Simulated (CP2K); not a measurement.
# NEXAFS of ammonium dihydrate from linear-response TDDFT

Where do the core excitations of ammonium dihydrate lie (N K and O K edges), and which settings decide that?

Calculated with CP2K 2026.2; linear-response TDDFT with core-valence separation, all-electron GAPW.

## Step 1: The structure

Bond lengths: N1–H4 1.042 Å, N1–H5 1.019 Å, N1–H6 1.019 Å, N1–H7 1.042 Å, O2–H8 0.981 Å, O2–H9 0.981 Å, O3–H10 0.981 Å, O3–H11 0.981 Å. Angles: H4–N1–H5 109.4°, H4–N1–H6 109.2°, H4–N1–H7 107.7°, H5–N1–H6 111.9°, H5–N1–H7 109.2°, H6–N1–H7 109.4°, H8–O2–H9 99.4°, H10–O3–H11 99.4°.

## Step 2: Relaxing the start structure

The start structure is a rough guess, built from the bonding pattern.

run.inp reads:

```
&GLOBAL
  PROJECT mol
  RUN_TYPE GEO_OPT
  PRINT_LEVEL LOW
  PREFERRED_DIAG_LIBRARY SCALAPACK
&END GLOBAL
&MOTION
  &GEO_OPT
    OPTIMIZER BFGS
    MAX_ITER 160
    MAX_FORCE 1.0E-3
    RMS_FORCE 6.0E-4
    MAX_DR 2.0E-2
    RMS_DR 1.0E-2
  &END GEO_OPT
&END MOTION
&FORCE_EVAL
  &DFT
    BASIS_SET_FILE_NAME BASIS_MOLOPT_UZH
    POTENTIAL_FILE_NAME POTENTIAL_UZH
    CHARGE 1
    &MGRID
      CUTOFF 320
      REL_CUTOFF 40
    &END MGRID
    &POISSON
      PERIODIC NONE
      PSOLVER WAVELET
    &END POISSON
    &SCF
      EPS_SCF 1.0E-6
      MAX_SCF 60
    &END SCF
    &XC
      &XC_FUNCTIONAL PBE
      &END XC_FUNCTIONAL
    &END XC
  &END DFT
  &SUBSYS
    &CELL
      ABC 12 12 12
      PERIODIC NONE
    &END CELL
    &TOPOLOGY
      &CENTER_COORDINATES
      &END CENTER_COORDINATES
    &END TOPOLOGY
    &COORD
      N     0.043100    0.925200    0.094300
      O    -1.794600   -0.565700    1.181400
      O     1.745800   -0.479100   -1.287900
      H    -0.681000    0.298800    0.504300
      H    -0.401500    1.585000   -0.543000
      H     0.540700    1.399300    0.847200
      H     0.710300    0.330200   -0.440200
      H    -2.752300   -0.401000    1.318400
      H    -1.725300   -1.455400    1.589700
      H     1.598800   -1.258200   -1.866300
      H     2.715900   -0.379100   -1.397900
    &END COORD
    &KIND N
      BASIS_SET TZV2P-MOLOPT-PBE-GTH-q5
      POTENTIAL GTH-PBE-q5
    &END KIND
    &KIND O
      BASIS_SET TZV2P-MOLOPT-PBE-GTH-q6
      POTENTIAL GTH-PBE-q6
    &END KIND
    &KIND H
      BASIS_SET TZV2P-MOLOPT-PBE-GTH-q1
      POTENTIAL GTH-PBE-q1
    &END KIND
  &END SUBSYS
&END FORCE_EVAL
```

Started as:

```console
> OMP_NUM_THREADS=2 cp2k.psmp -i run.inp -o run.out
```

Numbers of over 12 decimals in the logs are rounded to 6 here.

What it wrote:

```text
 [... set-up and first SCF ...]
    13 DIIS/Diag.  0.51E-06    1.3     0.00000033       -46.5734609606 -7.67E-12
  *** SCF run converged in    13 steps ***
  Electronic density on regular grids:        -24.0000000537       -0.0000000537
  Core density on regular grids:               24.9999999990       -0.0000000010
  Total charge density on r-space grids:        0.9999999453
  Total charge density g-space grids:           0.9999999453
  Overlap energy of the core charge distribution:               2.88357e-07
[...]
Total charge density on r-space grids:        1.0000000731
  Total charge density g-space grids:           1.0000000731
  Overlap energy of the core charge distribution:               2.43215e-07
  Self energy of the core charge distribution:               -119.181271
  Core Hamiltonian energy:                                     35.058785
  Hartree energy:                                              49.756042
  Exchange-correlation energy:                                -12.212947
  Total energy:                                               -46.579391
 ENERGY| Total FORCE_EVAL ( QS ) energy [hartree]            -46.579391
```

Elapsed: 1.8 min, on 2 threads of Arm Neoverse V1, shared host; peak memory 0.93 GiB.

The optimisation converged. Bond lengths (Å): N–H 1.025 to 1.063, O–H 0.973.

## Step 3: N K edge, PBEh(45%), aug-cc-pVDZ

These atoms are excited: N1 (bonded to 4 H, gives 2 H bonds).

run.inp reads:

```
&GLOBAL
  PROJECT mol
  RUN_TYPE ENERGY
  PRINT_LEVEL LOW
  PREFERRED_DIAG_LIBRARY SCALAPACK
&END GLOBAL
&FORCE_EVAL
  &DFT
    BASIS_SET_FILE_NAME EMSL_BASIS_SETS
    POTENTIAL_FILE_NAME POTENTIAL
    AUTO_BASIS RI_XAS MEDIUM
    CHARGE 1
    &MGRID
      CUTOFF 300
      REL_CUTOFF 50
      NGRIDS 5
    &END MGRID
    &QS
      METHOD GAPW
    &END QS
    &POISSON
      PERIODIC NONE
      PSOLVER WAVELET
    &END POISSON
    &SCF
      SCF_GUESS ATOMIC
      EPS_SCF 1.0E-07
      MAX_SCF 60
    &END SCF
    &XC
      &XC_FUNCTIONAL
        &HYB_GGA_XC_PBEH
          _BETA 0.45
        &END HYB_GGA_XC_PBEH
      &END XC_FUNCTIONAL
      &HF
        FRACTION 0.45
        &MEMORY
          MAX_MEMORY 4800
        &END MEMORY
      &END HF
    &END XC
    &XAS_TDP
      &DONOR_STATES
        DEFINE_EXCITED BY_INDEX
        ATOM_LIST 1
        STATE_TYPES 1s
        N_SEARCH 3
        LOCALIZE
      &END DONOR_STATES
      TAMM_DANCOFF T
      N_EXCITED 24
      GRID N 150 200
      &KERNEL
        RI_REGION 3
        &XC_FUNCTIONAL
          &HYB_GGA_XC_PBEH
            _BETA 0.45
          &END HYB_GGA_XC_PBEH
        &END XC_FUNCTIONAL
        &EXACT_EXCHANGE
          FRACTION 0.45
        &END EXACT_EXCHANGE
      &END KERNEL
    &END XAS_TDP
    &LOCALIZE
    &END LOCALIZE
  &END DFT
  &SUBSYS
    &CELL
      ABC 14 14 14
      PERIODIC NONE
    &END CELL
    &TOPOLOGY
      &CENTER_COORDINATES
      &END CENTER_COORDINATES
    &END TOPOLOGY
    &COORD
      N     0.036188    0.939371    0.090195
      O    -1.845640   -0.604551    1.243606
      O     1.807549   -0.515443   -1.339794
      H    -0.711557    0.321564    0.524108
      H    -0.398961    1.626695   -0.533753
      H     0.528057    1.442083    0.836816
      H     0.732304    0.357550   -0.462377
      H    -2.793636   -0.401832    1.331423
      H    -1.734070   -1.496402    1.617114
      H     1.610471   -1.288771   -1.897192
      H     2.769295   -0.380263   -1.410144
    &END COORD
    &KIND N
      BASIS_SET aug-cc-pVDZ
      POTENTIAL ALL
    &END KIND
    &KIND O
      BASIS_SET aug-cc-pVDZ
      POTENTIAL ALL
    &END KIND
    &KIND H
      BASIS_SET aug-cc-pVDZ
      POTENTIAL ALL
    &END KIND
  &END SUBSYS
&END FORCE_EVAL
```

What it wrote:

```text
[banner, memory and clock lines left out]
 [... set-up lines ...]
 [... banner ...]
 TOTAL NUMBERS AND MAXIMUM NUMBERS
  Total number of            - Atomic kinds:                                   3
                             - Atoms:                                         11
                             - Shell sets:                                    64
                             - Shells:                                        67
                             - Primitive Cartesian functions:                107
                             - Cartesian basis functions:                    147
                             - Spherical basis functions:                    141
  Maximum angular momentum of the orbital basis functions:                     2
 SCF PARAMETERS         Density guess:                                    ATOMIC
                        max_scf:                                              60
                        max_scf_history:                                       0
                        max_diis:                                              4
                        eps_scf:                                        1.00E-07
                        eps_scf_history:                                0.00E+00
                        eps_diis:                                       1.00E-01
                        eps_eigval:                                     1.00E-05
                        level_shift [a.u.]:                             0.000000
                        Mixing method:                           DIRECT_P_MIXING
                        No outer SCF
 Extrapolation method: initial_guess
 Number of electrons:                                                         30
 Number of occupied orbitals:                                                 15
 Number of molecular orbitals:                                                15
 Number of orbital functions:                                                141
 Number of independent orbital functions:                                    141
 SCF WAVEFUNCTION OPTIMIZATION
  Step     Update method      Time    Convergence         Total energy    Change
     1 P_Mix/Diag. 0.40E+00    7.7     0.43096049      -205.6379987865 -2.06E+02
     2 P_Mix/Diag. 0.40E+00    2.7     0.26256831      -207.1685006418 -1.53E+00
     3 P_Mix/Diag. 0.40E+00    2.7     0.15906690      -208.1146046472 -9.46E-01
     4 P_Mix/Diag. 0.40E+00    2.6     0.09737868      -208.7058653511 -5.91E-01
     5 DIIS/Diag.  0.59E-02    2.6     0.06175170      -209.0697348998 -3.64E-01
     6 DIIS/Diag.  0.25E-02    2.6     0.00209074      -209.6290694812 -5.59E-01
     7 DIIS/Diag.  0.57E-02    2.6     0.00146502      -209.6290526390  1.68E-05
     8 DIIS/Diag.  0.71E-03    2.6     0.00028216      -209.6290789520 -2.63E-05
     9 DIIS/Diag.  0.21E-03    2.6     0.00009497      -209.6290794070 -4.55E-07
    10 DIIS/Diag.  0.67E-04    2.6     0.00002319      -209.6290794890 -8.20E-08
    11 DIIS/Diag.  0.12E-04    2.6     0.00000284      -209.6290794910 -1.96E-09
    12 DIIS/Diag.  0.14E-05    2.6     0.00000063      -209.6290794911 -1.09E-10
    13 DIIS/Diag.  0.95E-06    2.7     0.00000037      -209.6290794911 -2.27E-12
    14 DIIS/Diag.  0.34E-06    2.6     0.00000011      -209.6290794911 -8.81E-13
    15 DIIS/Diag.  0.14E-06    2.6     0.00000004      -209.6290794911 -2.84E-14
  *** SCF run converged in    15 steps ***
  Electronic density on regular grids:        -24.3367982904        5.6632017096
  Core density on regular grids:               31.0000000000       -0.0000000000
  Hard and soft densities (Lebedev):         -125.6598053183     -119.9966028472
  Total Rho_soft + Rho1_hard - Rho1_soft      -30.0000007615
  Total charge density (r-space):               0.9999992385
  Total Rho_soft + Rho0_soft (g-space):         0.9999991694
  Overlap energy of the core charge distribution:               4.66168e-07
  Self energy of the core charge distribution:               -204.903609
  Core Hamiltonian energy:                                    -16.373115
  Hartree energy:                                              62.802641
  Exchange-correlation energy:                                 -7.310301
  Hartree-Fock Exchange energy:                               -11.533338
  GAPW| Exc from hard and soft atomic rho1:                    -7.741907
  GAPW| local Eh = 1 center integrals:                        -24.569452
  Total energy:                                              -209.629079
  !===========================================================================!
  !                              XAS TDP                                      !
  !    Starting TDDFPT driven X-rays absorption spectroscopy calculations     !
  !===========================================================================!
  # Create and initialize the XAS_TDP environment
 LOCALIZE| The spread relative to a set of orbitals is computed
 LOCALIZE| Orbitals to be localized: Those with index between          1 and        3
 LOCALIZE| Spread defined by the Berry phase operator
 LOCALIZE| Optimal unitary transformation generated by Jacobi algorithm
  XAS_TDP| Reference calculation: Restricted Closed-Shell Kohn-Sham
  XAS_TDP| Tamm-Dancoff Approximation (TDA): On
  XAS_TDP| Transition Dipole Representation: VELOCITY
  XAS_TDP| EPS_PGF_XAS: 1.0E-05 (= EPS_PGF_ORB)
  XAS_TDP| EPS_FILTER: 1.0E-10
  XAS_TDP| Radial Grid(s) Info: Kind,  na,  nr
                                   N, 150, 200
  XAS_TDP| RI Region's Radius:  3.00 Ang
  XAS_TDP| XC Kernel Functional(s) used for the kernel:
 [... set-up lines ...]
  XAS_TDP| Exact Exchange Kernel: Yes
  EXACT_EXCHANGE| Scale: 0.450
  EXACT_EXCHANGE| Potential : Coulomb
  EXACT_EXCHANGE| EPS_SCREENING: 1.0E-08
  XAS_TDP| Overlap matrix occupation:  1.00
  # Localizing core orbitals for better identification
    Spread Functional     sum_in -w_i ln(|z_in|^2)    sum_in w_i(1-|z_in|^2)
                          sum_in w_i(1-|z_in|^2)/n
    Initial Spread (Berry) :                 0.1778844245        0.1777834063
                                             0.0592611354
    Localization by iterative Jacobi rotation
    Localization  for spin   1 converged in      1 iterations
    Spread Functional     sum_in -w_i ln(|z_in|^2)    sum_in w_i(1-|z_in|^2)
                          sum_in w_i(1-|z_in|^2)/n
    Total Spread (Berry) :                   0.1778834463        0.1777824291
                                             0.0592608097
  # Diagonalize localized MOs wrt the KS matrix in the subspace of each excited
    atom for better donor state identification.
  # Assign the relevant subset of the    3  lowest energy MOs to excited atoms
                    Associated    Associated        Distance to   MO spread (Ang^2)
  Spin  MO index    atom index     atom kind    MO center (Ang)   -w_i ln(|z_ij|^2)
     1         3             1             N          2.522E-05           1.986E-02
  # Integrating the xc kernel on the atomic grids ...
      Excited atom, natoms in RI_REGION:
                 1                    7
  # Computing the RI 3-center Coulomb integrals ...
  # Computing the RI 3-center Exchange integrals for batch    1(/   1) of 1 atoms of kind: N
  # Start of calculations for donor state of type 1s for atom   1 of kind N
    The following localized MO(s) have been associated with the donor state(s)
    based on the overlap with the components of a minimal STO basis:
                                             Spin   MO index     overlap(sum)
                                                1          3          0.99665
    The next best overlap for spin 1 is 0.00000 for MO with index    1
    Mulliken population analysis retricted to the associated MO(s) yields:
                                                  Spin  MO index     charge
                                                     1         3      0.997
    Calculations done:
    First singlet XAS excitation energy (eV):                399.982036
  !===========================================================================!
  !     End of TDDFPT driven X-rays absorption spectroscopy calculations      !
  !===========================================================================!
 ENERGY| Total FORCE_EVAL ( QS ) energy [hartree]           -209.629079
```

Run time: 50 s. Hardware: 2 threads; peak memory 1.6 GiB.

141 basis functions. The leading line of an atom is its first one with 35 % of the strongest within 2.5 eV of its lowest line over the strength cut. The first lines with a strength over 0.0015, states within 0.01 eV together:

```csv
atom,energy (eV),states,"strength, one atom"
"N1 (bonded to 4 H, gives 2 H bonds)",399.98,1,0.0091
,400.89,1,0.0411
,401.86,1,0.0194
,402.21,1,0.0148
,404.26,1,0.0120
,404.61,1,0.0176
,404.69,1,0.0097
```

On this uncorrected scale the thresholds (GW2X ionisation energy less its shift, from the run below) lie at N1 407.5 eV; lines above them are discretised continuum.

Broadened with Gaussians of full width 0.5 eV, alike atoms added (oscillator strength per eV; rows of zeros left out):

```csv
E (eV),sum
399.50,0.001
399.75,0.009
400.00,0.017
400.25,0.009
400.50,0.016
400.75,0.063
401.00,0.067
401.25,0.019
401.50,0.010
401.75,0.034
402.00,0.047
402.25,0.034
402.50,0.011
402.75,0.001
403.00,0.002
403.25,0.004
403.50,0.003
403.75,0.002
404.00,0.011
404.25,0.033
404.50,0.054
404.75,0.048
405.00,0.019
405.25,0.011
405.50,0.018
405.75,0.013
406.00,0.015
406.25,0.017
406.50,0.013
406.75,0.016
407.00,0.015
407.25,0.005
407.50,0.001
```

## Step 4: GW2X correction, N K edge

Changed: GW2X switched on. The orbitals of the earlier run with this functional and basis are copied in, so most of the SCF is skipped.

run.inp, as its differences from that of step 3:

```diff
@@ -25,3 +25,3 @@
     &SCF
-      SCF_GUESS ATOMIC
+      SCF_GUESS RESTART
       EPS_SCF 1.0E-07
@@ -64,2 +64,4 @@
       &END KERNEL
+      &GW2X
+      &END GW2X
     &END XAS_TDP
```

What it wrote:

```text
 [... SCF ...]
 Total energy:                                              -209.629079
 [...]
  # Start of calculations for donor state of type 1s for atom   1 of kind N
    The following localized MO(s) have been associated with the donor state(s)
    based on the overlap with the components of a minimal STO basis:
                                             Spin   MO index     overlap(sum)
                                                1          3          0.99665
    The next best overlap for spin 1 is 0.00000 for MO with index    1
    Mulliken population analysis retricted to the associated MO(s) yields:
                                                  Spin  MO index     charge
                                                     1         3      0.997
    - GW2X correction for donor MO with spin  1 and MO index    3:
                             iteration                convergence (eV)
                                     1                       14.355935
                                     2                        1.913292
                                     3                        0.016009
                                     4                        0.000001
      Final GW2X shift for this donor MO (eV):   6.483250
    Calculations done:
    First singlet XAS excitation energy (eV):                406.465283
    Ionization potentials for XPS (GW2X):                    413.987977
  !===========================================================================!
  !     End of TDDFPT driven X-rays absorption spectroscopy calculations      !
  !===========================================================================!
 ENERGY| Total FORCE_EVAL ( QS ) energy [hartree]           -208.673174
```

It took 15 s on 2 threads; peak memory 1.6 GiB; 24 s of CPU time.

The closing ENERGY line (-208.673 Ha) differs from the SCF total energy (-209.629 Ha); it is printed after the GW2X step and isn't used here.

Against PBEh(45%) in aug-cc-pVDZ, the leading line moves by +6.48 eV, to 407.37 eV.

```csv
atom,GW2X shift (eV),core ionisation energy (eV),leading line (eV),term value (eV)
N1,6.48,413.99,407.37,6.62
```

## Step 5: O K edge, PBEh(45%), aug-cc-pVDZ

These atoms are excited: O2 (bonded to 2 H, takes 1 H bond) and O3 (bonded to 2 H, takes 1 H bond).

run.inp, as its differences from that of step 4:

```diff
@@ -45,4 +45,4 @@
         DEFINE_EXCITED BY_INDEX
-        ATOM_LIST 1
-        STATE_TYPES 1s
+        ATOM_LIST 2 3
+        STATE_TYPES 1s 1s
         N_SEARCH 3
@@ -52,3 +52,3 @@
       N_EXCITED 24
-      GRID N 150 200
+      GRID O 150 200
       &KERNEL
@@ -64,4 +64,2 @@
       &END KERNEL
-      &GW2X
-      &END GW2X
     &END XAS_TDP
```

What it wrote:

```text
 [... SCF ...]
 Total energy:                                              -209.629079
 [...]
  # Start of calculations for donor state of type 1s for atom   2 of kind O
    The following localized MO(s) have been associated with the donor state(s)
    based on the overlap with the components of a minimal STO basis:
                                             Spin   MO index     overlap(sum)
                                                1          1          0.99800
[...]
Mulliken population analysis retricted to the associated MO(s) yields:
                                                  Spin  MO index     charge
                                                     1         2      0.998
    Calculations done:
    First singlet XAS excitation energy (eV):                530.745622
  !===========================================================================!
  !     End of TDDFPT driven X-rays absorption spectroscopy calculations      !
  !===========================================================================!
 ENERGY| Total FORCE_EVAL ( QS ) energy [hartree]           -209.629079
```

Run time: 16 s. Hardware: 2 threads; peak memory 1.6 GiB.

141 basis functions. The leading line of an atom is its first one with 35 % of the strongest within 2.5 eV of its lowest line over the strength cut. The first lines with a strength over 0.0015, states within 0.01 eV together:

```csv
atom,energy (eV),states,"strength, one atom"
"O2 (bonded to 2 H, takes 1 H bond)",530.76,1,0.0105
,532.20,1,0.0365
,532.58,1,0.0074
,533.64,1,0.0058
,533.97,1,0.0039
,534.48,1,0.0035
,534.63,1,0.0035
"O3 (bonded to 2 H, takes 1 H bond)",530.75,1,0.0105
,532.19,1,0.0365
,532.56,1,0.0074
,533.62,1,0.0057
,533.96,1,0.0039
,534.46,1,0.0036
,534.60,1,0.0036
```

On this uncorrected scale the thresholds (GW2X ionisation energy less its shift, from the run below) lie at O2 538.2 and O3 538.2 eV; lines above them are discretised continuum.

Broadened with Gaussians of full width 0.5 eV, alike atoms added (oscillator strength per eV; rows of zeros left out):

```csv
E (eV),sum,O2,O3
530.25,0.002,0.001,0.001
530.50,0.020,0.010,0.010
530.75,0.039,0.020,0.020
531.00,0.020,0.010,0.010
531.25,0.003,0.001,0.001
531.50,0.001,0.000,0.000
531.75,0.015,0.007,0.008
532.00,0.090,0.044,0.046
532.25,0.142,0.071,0.071
532.50,0.076,0.039,0.038
532.75,0.024,0.012,0.011
533.00,0.004,0.002,0.002
533.25,0.005,0.002,0.003
533.50,0.020,0.009,0.010
533.75,0.027,0.014,0.013
534.00,0.020,0.010,0.010
534.25,0.017,0.008,0.009
534.50,0.027,0.013,0.014
534.75,0.025,0.013,0.012
535.00,0.017,0.008,0.008
535.25,0.008,0.004,0.004
535.50,0.006,0.003,0.003
535.75,0.022,0.010,0.011
536.00,0.056,0.027,0.029
536.25,0.063,0.032,0.031
536.50,0.043,0.022,0.021
536.75,0.019,0.010,0.009
537.00,0.008,0.004,0.004
537.25,0.006,0.003,0.003
537.50,0.006,0.003,0.003
537.75,0.009,0.004,0.004
538.00,0.008,0.004,0.004
538.25,0.002,0.001,0.001
538.75,0.001,0.000,0.000
```

(Continued in part 2 of 2.)

[Banner, clock and machine lines of the logs are left out without a mark of their own.]

[Logs are printed without paths, hosts, clocks, repeated set-up lines and the standing remarks that a program may print on its own settings, such as how far it seeks lower states.]

[Hosts, paths, dates, database ids (printed as entryN), source tags and the programs' standing remarks are cut or masked in the printed files.]
